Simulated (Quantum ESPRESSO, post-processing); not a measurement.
# 1T-PdS2, 1 layer: solver and mixing choices, part 3 of 3

Which eigensolver and mixing suits 1T-PdS2, 1 layer? The physics should not care; the clock does.

Quantum ESPRESSO 7.5; plane-wave DFT, PBE, SSSP efficiency pseudopotentials.

So far. Step 6 (Ground state: david, local-TF mixing, beta 0.7, history …): Counted from each run's own zero (the valence top), the vacuum level differs from the first run's by -1 meV. Step 7 (Self-consistent run: david, local-TF mixing, beta 0.2 …): Counted from each run's own zero (the valence top), the vacuum level differs from the first run's by -1 meV.

### 8. SCF with pw.x: david, local-TF mixing, beta 0.4, history 4

Contents of c6.in:

```
&control
  prefix = 'c6'
  outdir = './out'
  pseudo_dir = './pseudo'
  calculation = 'scf'
  tprnfor = .true.
/
&system
  ibrav = 0
  nat = 3
  ntyp = 2
  ecutwfc = 45
  ecutrho = 360
  occupations = 'smearing'
  smearing = 'fd'
  degauss = 0.004
  assume_isolated = 'esm'
  esm_bc = 'bc1'
/
&electrons
  conv_thr = 1e-07
  mixing_beta = 0.4
  electron_maxstep = 80
  mixing_mode = 'local-TF'
  diagonalization = 'david'
  mixing_ndim = 4
/
ATOMIC_SPECIES
  S   32.0600  s_pbe_v1.4.uspp.F.UPF
  Pd  106.4200  Pd_ONCV_PBE-1.0.oncvpsp.upf
CELL_PARAMETERS angstrom
  3.55000000000000 0.00000000000000 0.00000000000000
  -1.77500000000000 3.07439018343476 0.00000000000000
  0.00000000000000 0.00000000000000 19.17826322253916
ATOMIC_POSITIONS crystal
  S   0.666666666667 0.333333333333 -0.056789897950
  Pd  0.000000000000 0.000000000000 0.000000000000
  S   0.333333333333 0.666666666667 0.056789897950
K_POINTS automatic
  12 12 1 0 0 0
```

Launch:

```bash
OMP_NUM_THREADS=1 mpirun -n 4 pw.x -nk 4 -in c6.in > c6.out
```

What it wrote:

```text
[banner, memory and clock lines left out]
Program PWSCF v.7.5 starts
[...]
Message from routine setup:
[...]
number of electrons       =        30.00
     number of Kohn-Sham states=           19
     kinetic-energy cutoff     =      45.0000  Ry
     charge density cutoff     =     360.0000  Ry
[...]
number of k points=    19  Fermi-Dirac smearing, width (Ry)=  0.0040
[...]
Dense  grid:   162849 G-vectors     FFT dimensions: (  45,  45, 225)
[...]
negative rho (up, down):  6.005E-06 0.000E+00
     Starting wfcs are   18 randomized atomic wfcs +    1 random wfcs
[...]
estimated scf accuracy    <       0.09028334 Ry
[...]
estimated scf accuracy    <       0.04199862 Ry
[...]
estimated scf accuracy    <       0.00731802 Ry
[...]
estimated scf accuracy    <       0.00706651 Ry
[...]
estimated scf accuracy    <       0.00481455 Ry
[...]
estimated scf accuracy    <       0.00125486 Ry
[...]
estimated scf accuracy    <       0.00048493 Ry
[...]
estimated scf accuracy    <       0.00028852 Ry
[...]
estimated scf accuracy    <       0.00019548 Ry
[...]
estimated scf accuracy    <       0.00018635 Ry
[...]
negative rho (up, down):  4.057E-04 0.000E+00
[...]
estimated scf accuracy    <       0.00009710 Ry
[...]
negative rho (up, down):  1.818E-04 0.000E+00
[...]
estimated scf accuracy    <       0.00001346 Ry
[...]
negative rho (up, down):  2.503E-05 0.000E+00
[...]
estimated scf accuracy    <       0.00000574 Ry
[...]
negative rho (up, down):  4.021E-06 0.000E+00
[...]
estimated scf accuracy    <       0.00000272 Ry
[...]
negative rho (up, down):  1.157E-05 0.000E+00
[...]
estimated scf accuracy    <       0.00000028 Ry
[...]
negative rho (up, down):  3.923E-07 0.000E+00
[...]
estimated scf accuracy    <       0.00000018 Ry
[...]
negative rho (up, down):  1.541E-06 0.000E+00
[...]
estimated scf accuracy    <       0.00000013 Ry
[...]
negative rho (up, down):  1.358E-05 0.000E+00
[...]
the Fermi energy is    -5.5106 ev
!    total energy              =    -301.41904317 Ry
     estimated scf accuracy    <       0.00000003 Ry
     smearing contrib. (-TS)   =      -0.00000075 Ry
     internal energy E=F+TS    =    -301.41904242 Ry
[...]
one-electron contribution =     408.11601723 Ry
     hartree contribution      =    -210.14197041 Ry
     xc contribution           =     -41.70367364 Ry
     ewald contribution        =    -457.68941561 Ry
     convergence has been achieved in  18 iterations
     negative rho (up, down):  1.358E-05 0.000E+00
[...]
Total force =     0.099764     Total SCF correction =     0.000160
[...]
```

Elapsed: 42 s, on 4 MPI ranks of Arm Neoverse V2, shared host; peak memory 0.9 GiB.

Read from the output:

* Fermi energy: -5.511 eV
* valence top, on the run's zero: -6.079 eV
* conduction bottom, on the run's zero: -5.005 eV
* vacuum line at the lower end of the cell, over the valence top: 6.079 eV
* vacuum line at the upper end of the cell, over the valence top: 6.079 eV

The program's own clock; routines nest. Time by routine:

| routine | wall time (s) | calls |
| --- | --- | --- |
| PWSCF | 41.54 | 1 |
| electrons | 39.94 | 1 |
| c_bands | 24.48 | 19 |
| cegterg | 21.14 | 95 |
| h_psi | 15.63 | 1043 |
| fftw | 13.26 | 14227 |
| vloc_psi | 12.98 | 1043 |
| sum_band | 5.17 | 19 |
| mix_rho | 4.88 | 19 |
| v_of_rho | 3.03 | 19 |
| ffts | 2.6 | 1657 |
| newd | 2.44 | 19 |
| calbec | 1.62 | 1158 |
| fft | 1.54 | 257 |

Counted from each run's own zero (the valence top), the vacuum level differs from the first run's by +1 meV.

### 9. Ground state: cg, local-TF mixing, beta 0.4, history 8

c7.in, as its differences from the input of step 8:

```diff
@@ -1,3 +1,3 @@
 &control
-  prefix = 'c6'
+  prefix = 'c7'
   outdir = './out'
@@ -24,4 +24,4 @@
   mixing_mode = 'local-TF'
-  diagonalization = 'david'
-  mixing_ndim = 4
+  diagonalization = 'cg'
+  mixing_ndim = 8
 /
```

Launch:

```bash
OMP_NUM_THREADS=1 mpirun -n 4 pw.x -nk 4 -in c7.in > c7.out
```

What it wrote:

```text
[banner, memory and clock lines left out]
Program PWSCF v.7.5 starts
[...]
Message from routine setup:
[...]
number of electrons       =        30.00
     number of Kohn-Sham states=           19
     kinetic-energy cutoff     =      45.0000  Ry
     charge density cutoff     =     360.0000  Ry
[...]
number of k points=    19  Fermi-Dirac smearing, width (Ry)=  0.0040
[...]
Dense  grid:   162849 G-vectors     FFT dimensions: (  45,  45, 225)
[...]
negative rho (up, down):  6.005E-06 0.000E+00
     Starting wfcs are   18 randomized atomic wfcs +    1 random wfcs
[...]
estimated scf accuracy    <       0.10591239 Ry
[...]
estimated scf accuracy    <       0.04132063 Ry
[...]
estimated scf accuracy    <       0.00864777 Ry
[...]
estimated scf accuracy    <       0.00144396 Ry
[...]
estimated scf accuracy    <       0.00090063 Ry
[...]
estimated scf accuracy    <       0.00033744 Ry
[...]
negative rho (up, down):  2.358E-04 0.000E+00
[...]
estimated scf accuracy    <       0.00018432 Ry
[...]
negative rho (up, down):  8.228E-04 0.000E+00
[...]
estimated scf accuracy    <       0.00006423 Ry
[...]
negative rho (up, down):  7.404E-04 0.000E+00
[...]
estimated scf accuracy    <       0.00003521 Ry
[...]
negative rho (up, down):  2.500E-04 0.000E+00
[...]
estimated scf accuracy    <       0.00000153 Ry
[...]
negative rho (up, down):  7.986E-06 0.000E+00
[...]
estimated scf accuracy    <       0.00000067 Ry
[...]
negative rho (up, down):  1.359E-05 0.000E+00
[...]
the Fermi energy is    -5.5099 ev
!    total energy              =    -301.41904318 Ry
     estimated scf accuracy    <       0.00000002 Ry
     smearing contrib. (-TS)   =      -0.00000075 Ry
     internal energy E=F+TS    =    -301.41904243 Ry
[...]
one-electron contribution =     408.11520541 Ry
     hartree contribution      =    -210.14100782 Ry
     xc contribution           =     -41.70382440 Ry
     ewald contribution        =    -457.68941561 Ry
     convergence has been achieved in  12 iterations
     negative rho (up, down):  1.359E-05 0.000E+00
[...]
Total force =     0.099767     Total SCF correction =     0.000070
[...]
```

It took 32 s on 4 MPI ranks; peak memory 0.84 GiB.

This step gave:

* Fermi energy: -5.510 eV
* valence top, on the run's zero: -6.078 eV
* conduction bottom, on the run's zero: -5.004 eV
* vacuum line at the lower end of the cell, over the valence top: 6.078 eV
* vacuum line at the upper end of the cell, over the valence top: 6.078 eV

The program's own clock; routines nest. Time by routine:

| routine | wall time (s) | calls |
| --- | --- | --- |
| PWSCF | 31.66 | 1 |
| electrons | 30.07 | 1 |
| c_bands | 19.57 | 13 |
| ccgdiagg | 15.88 | 65 |
| h_psi | 13.12 | 3467 |
| hs_1psi | 11.96 | 3407 |
| fftw | 9.61 | 10329 |
| vloc_psi | 9.56 | 3467 |
| sum_band | 3.53 | 13 |
| mix_rho | 3.33 | 13 |
| s_psi | 3.17 | 6874 |
| wfcrot | 3.15 | 60 |
| calbec | 3.08 | 6959 |
| s_1psi | 2.81 | 3407 |

Counted from each run's own zero (the valence top), the vacuum level differs from the first run's by -0 meV.

### 10. Ground state: ppcg, local-TF mixing, beta 0.4, history 8

c8.in, as its differences from the input of step 9:

```diff
@@ -1,3 +1,3 @@
 &control
-  prefix = 'c7'
+  prefix = 'c8'
   outdir = './out'
@@ -24,3 +24,3 @@
   mixing_mode = 'local-TF'
-  diagonalization = 'cg'
+  diagonalization = 'ppcg'
   mixing_ndim = 8
```

Launch:

```bash
OMP_NUM_THREADS=1 mpirun -n 4 pw.x -nk 4 -in c8.in > c8.out
```

What it wrote:

```text
[banner, memory and clock lines left out]
Program PWSCF v.7.5 starts

          URL

 %%%%%%%%%%%%%%%%%%%%%%%%%%%%%%%%%%%%%%%%%%%%%%%%%%%%%%%%%%%%%%%%%%%%%%%%%%%%%%
     Error in routine iosys (1):
     PPCG diagonalization not supported anymore (Dec. 2024)
 %%%%%%%%%%%%%%%%%%%%%%%%%%%%%%%%%%%%%%%%%%%%%%%%%%%%%%%%%%%%%%%%%%%%%%%%%%%%%%

     stopping ...
[the rest left out]
```

Elapsed: 0.5 s, on 4 MPI ranks; peak memory 0.09 GiB.

The input was rejected at the start.

The fault put into the input: an eigensolver that this release has dropped (electrons.diagonalization = "ppcg").

The message: “iosys (1): PPCG diagonalization not supported anymore (Dec. 2024)”. This release no longer has that solver; david, paro or rmm-davidson serve.

### 11. Self-consistent run: paro, local-TF mixing, beta 0.4, history 8

c9.in, as its differences from the input of step 10:

```diff
@@ -1,3 +1,3 @@
 &control
-  prefix = 'c8'
+  prefix = 'c9'
   outdir = './out'
@@ -24,3 +24,3 @@
   mixing_mode = 'local-TF'
-  diagonalization = 'ppcg'
+  diagonalization = 'paro'
   mixing_ndim = 8
```

Launch:

```bash
OMP_NUM_THREADS=1 mpirun -n 4 pw.x -nk 4 -in c9.in > c9.out
```

What it wrote:

```text
[banner, memory and clock lines left out]
Program PWSCF v.7.5 starts
[...]
Message from routine setup:
[...]
number of electrons       =        30.00
     number of Kohn-Sham states=           19
     kinetic-energy cutoff     =      45.0000  Ry
     charge density cutoff     =     360.0000  Ry
[...]
number of k points=    19  Fermi-Dirac smearing, width (Ry)=  0.0040
[...]
Dense  grid:   162849 G-vectors     FFT dimensions: (  45,  45, 225)
[...]
negative rho (up, down):  6.005E-06 0.000E+00
     Starting wfcs are   18 randomized atomic wfcs +    1 random wfcs
[...]
estimated scf accuracy    <       0.09246713 Ry
[...]
estimated scf accuracy    <       0.04531806 Ry
[...]
estimated scf accuracy    <       0.00723299 Ry
[...]
estimated scf accuracy    <       0.01714712 Ry
[...]
estimated scf accuracy    <       0.00428986 Ry
[...]
estimated scf accuracy    <       0.00032563 Ry
[...]
negative rho (up, down):  2.083E-05 0.000E+00
[...]
estimated scf accuracy    <       0.00024766 Ry
[...]
negative rho (up, down):  1.029E-03 0.000E+00
[...]
estimated scf accuracy    <       0.00013033 Ry
[...]
negative rho (up, down):  8.325E-04 0.000E+00
[...]
estimated scf accuracy    <       0.00013087 Ry
[...]
negative rho (up, down):  2.363E-04 0.000E+00
[...]
estimated scf accuracy    <       0.00000615 Ry
[...]
negative rho (up, down):  3.332E-05 0.000E+00
[...]
estimated scf accuracy    <       0.00002707 Ry
[...]
negative rho (up, down):  2.062E-05 0.000E+00
[...]
estimated scf accuracy    <       0.00000011 Ry
[...]
negative rho (up, down):  1.357E-05 0.000E+00
[...]
the Fermi energy is    -5.5103 ev
!    total energy              =    -301.41904318 Ry
     estimated scf accuracy    <       0.00000003 Ry
     smearing contrib. (-TS)   =      -0.00000075 Ry
     internal energy E=F+TS    =    -301.41904244 Ry
[...]
one-electron contribution =     408.11397340 Ry
     hartree contribution      =    -210.13990543 Ry
     xc contribution           =     -41.70369480 Ry
     ewald contribution        =    -457.68941561 Ry
     convergence has been achieved in  13 iterations
     negative rho (up, down):  1.357E-05 0.000E+00
[...]
Total force =     0.099664     Total SCF correction =     0.000444
[...]
```

Elapsed: 96 s, on 4 MPI ranks; peak memory 0.96 GiB.

This step gave:

| Item | Value |
| --- | --- |
| valence top, on the run's zero | -6.079 eV |
| conduction bottom, on the run's zero | -5.005 eV |
| vacuum line at the lower end of the cell, over the valence top | 6.079 eV |
| vacuum line at the upper end of the cell, over the valence top | 6.079 eV |

The program's own clock; routines nest. Time by routine:

| routine | wall time (s) | calls |
| --- | --- | --- |
| PWSCF | 95.16 | 1 |
| electrons | 93.59 | 1 |
| c_bands | 82.41 | 14 |
| paro_k | 75.65 | 70 |
| h_psi | 53.42 | 3778 |
| vloc_psi | 44.27 | 3778 |
| fftw | 40.91 | 45390 |
| calbec | 4.64 | 3868 |
| add_vuspsi | 4.54 | 3778 |
| s_psi | 4.43 | 3778 |
| h_psi:calbec | 4.38 | 3778 |
| sum_band | 3.75 | 14 |
| mix_rho | 3.57 | 14 |
| v_of_rho | 2.22 | 14 |

Counted from each run's own zero (the valence top), the vacuum level differs from the first run's by +0 meV.

### 12. Ground state: rmm-davidson, local-TF mixing, beta 0.4, history 8

c10.in, as its differences from the input of step 11:

```diff
@@ -1,3 +1,3 @@
 &control
-  prefix = 'c9'
+  prefix = 'c10'
   outdir = './out'
@@ -24,3 +24,3 @@
   mixing_mode = 'local-TF'
-  diagonalization = 'paro'
+  diagonalization = 'rmm-davidson'
   mixing_ndim = 8
```

Launch:

```bash
OMP_NUM_THREADS=1 mpirun -n 4 pw.x -nk 4 -in c10.in > c10.out
```

What it wrote:

```text
[banner, memory and clock lines left out]
Program PWSCF v.7.5 starts
[...]
Message from routine setup:
[...]
number of electrons       =        30.00
     number of Kohn-Sham states=           19
     kinetic-energy cutoff     =      45.0000  Ry
     charge density cutoff     =     360.0000  Ry
[...]
number of k points=    19  Fermi-Dirac smearing, width (Ry)=  0.0040
[...]
Dense  grid:   162849 G-vectors     FFT dimensions: (  45,  45, 225)
[...]
negative rho (up, down):  6.005E-06 0.000E+00
     Starting wfcs are   18 randomized atomic wfcs +    1 random wfcs
[...]
estimated scf accuracy    <       0.09028334 Ry
[...]
estimated scf accuracy    <       0.04199862 Ry
[...]
estimated scf accuracy    <       0.00995514 Ry
[...]
estimated scf accuracy    <       0.00584556 Ry
[...]
estimated scf accuracy    <       0.00252867 Ry
[...]
estimated scf accuracy    <       0.00122713 Ry
[...]
estimated scf accuracy    <       0.00036770 Ry
[...]
negative rho (up, down):  6.695E-04 0.000E+00
[...]
estimated scf accuracy    <       0.00029682 Ry
[...]
negative rho (up, down):  9.508E-04 0.000E+00
[...]
estimated scf accuracy    <       0.00010609 Ry
[...]
negative rho (up, down):  3.751E-04 0.000E+00
[...]
estimated scf accuracy    <       0.00008830 Ry
[...]
negative rho (up, down):  2.379E-04 0.000E+00
[...]
estimated scf accuracy    <       0.00005199 Ry
[...]
negative rho (up, down):  2.134E-05 0.000E+00
[...]
estimated scf accuracy    <       0.00000352 Ry
[...]
negative rho (up, down):  1.334E-05 0.000E+00
[...]
estimated scf accuracy    <       0.00000075 Ry
[...]
negative rho (up, down):  1.356E-05 0.000E+00
[...]
the Fermi energy is    -5.5098 ev
!    total energy              =    -301.41904315 Ry
     estimated scf accuracy    <       0.00000003 Ry
     smearing contrib. (-TS)   =      -0.00000075 Ry
     internal energy E=F+TS    =    -301.41904240 Ry
[...]
one-electron contribution =     408.11547709 Ry
     hartree contribution      =    -210.14129279 Ry
     xc contribution           =     -41.70381108 Ry
     ewald contribution        =    -457.68941561 Ry
     convergence has been achieved in  14 iterations
     negative rho (up, down):  1.356E-05 0.000E+00
[...]
Total force =     0.099831     Total SCF correction =     0.000024
[...]
```

Elapsed: 29 s, on 4 MPI ranks; peak memory 0.68 GiB.

This step gave:

| Quantity | Value |
| --- | --- |
| valence top, on the run's zero | -6.078 eV |
| conduction bottom, on the run's zero | -5.004 eV |
| vacuum line at the lower end of the cell, over the valence top | 6.078 eV |
| vacuum line at the upper end of the cell, over the valence top | 6.078 eV |

The program's own clock; routines nest. Time by routine:

| routine | wall time (s) | calls |
| --- | --- | --- |
| PWSCF | 28.52 | 1 |
| electrons | 26.95 | 1 |
| c_bands | 15.13 | 15 |
| h_psi | 10.59 | 585 |
| fftw | 9.16 | 10339 |
| vloc_psi | 8.88 | 585 |
| crmmdiagg | 5.18 | 50 |
| sum_band | 3.95 | 15 |
| mix_rho | 3.74 | 15 |
| wfcrot | 2.93 | 55 |
| v_of_rho | 2.35 | 15 |
| ffts | 1.98 | 1331 |
| newd | 1.91 | 15 |
| fft | 1.18 | 205 |

Counted from each run's own zero (the valence top), the vacuum level differs from the first run's by -0 meV.

### 13. The series side by side

All levels:

| level | vacuum level over the valence top (eV) | its change from the first (meV) | energy from the first (meV an atom) | SCF iterations | wall time (s) | peak memory (GiB) | CPU time (s) |
| --- | --- | --- | --- | --- | --- | --- | --- |
| david, local-TF mixing, beta 0.4, history 8 | 6.079 | 0 | 0 | 15 | 38.09 | 0.97 | 152 |
| david, plain mixing, beta 0.4, history 8 | 6.077 | -1.653 | 6.12e-4 | 11 | 28.68 | 0.84 | 114.4 |
| david, plain mixing, beta 0.7, history 8 | 6.078 | -0.8663 | -3.17e-4 | 27 | 52.42 | 0.96 | 209.3 |
| david, TF mixing, beta 0.4, history 8 | 6.08 | 1.216 | -2.72e-4 | 25 | 49.75 | 0.97 | 198.6 |
| david, local-TF mixing, beta 0.7, history 8 | 6.077 | -1.345 | -2.49e-4 | 14 | 36.52 | 0.76 | 145.7 |
| david, local-TF mixing, beta 0.2, history 8 | 6.078 | -0.5038 | -2.72e-4 | 21 | 48.32 | 0.72 | 192.9 |
| david, local-TF mixing, beta 0.4, history 4 | 6.079 | 0.505 | -2.72e-4 | 18 | 42.09 | 0.9 | 167.9 |
| cg, local-TF mixing, beta 0.4, history 8 | 6.078 | -0.2163 | -3.17e-4 | 12 | 32.21 | 0.84 | 128.4 |
| paro, local-TF mixing, beta 0.4, history 8 | 6.079 | 0.1862 | -3.17e-4 | 13 | 95.7 | 0.96 | 382.3 |
| rmm-davidson, local-TF mixing, beta 0.4, history 8 | 6.078 | -0.3613 | -1.81e-4 | 14 | 29.06 | 0.68 | 115.9 |

### 14. What came out

| Property | Result |
| --- | --- |
| fastest | david, plain mixing, beta 0.4, history 8: 29 s, 11 iterations |
| slowest that converged | paro, local-TF mixing, beta 0.4, history 8: 96 s, 13 iterations |
| fewest iterations | david, plain mixing, beta 0.4, history 8: 11 |
| largest change of the vacuum level | 2 meV |

What this shows: The fastest choice is david, plain mixing, beta 0.4, history 8: 29 s, 11 iterations. The converged runs took 11 to 27 iterations and agree within 3 meV in the vacuum level; counts also move with the parallel layout and the random start, so differences of a few iterations rank nothing. Refused or stopped by an error: ppcg, local-TF mixing, beta 0.4, history 8. The times come from a shared host and are rough. Peak memory is sampled during the run and can miss the peak. The geometry is as built, not relaxed.

[Logs are printed without paths, hosts, clocks, repeated set-up lines and the standing remarks that a program may print on its own settings, such as how far it seeks lower states.]

[Hosts, paths, dates, database ids (printed as entryN), source tags and the programs' standing remarks are cut or masked in the printed files.]

[Maps of the electrostatic potential energy from the unnamed code leave out the sawtooth potential of an applied field or a dipole correction, so their vacuum need not be flat; planar profiles and work functions include it.]
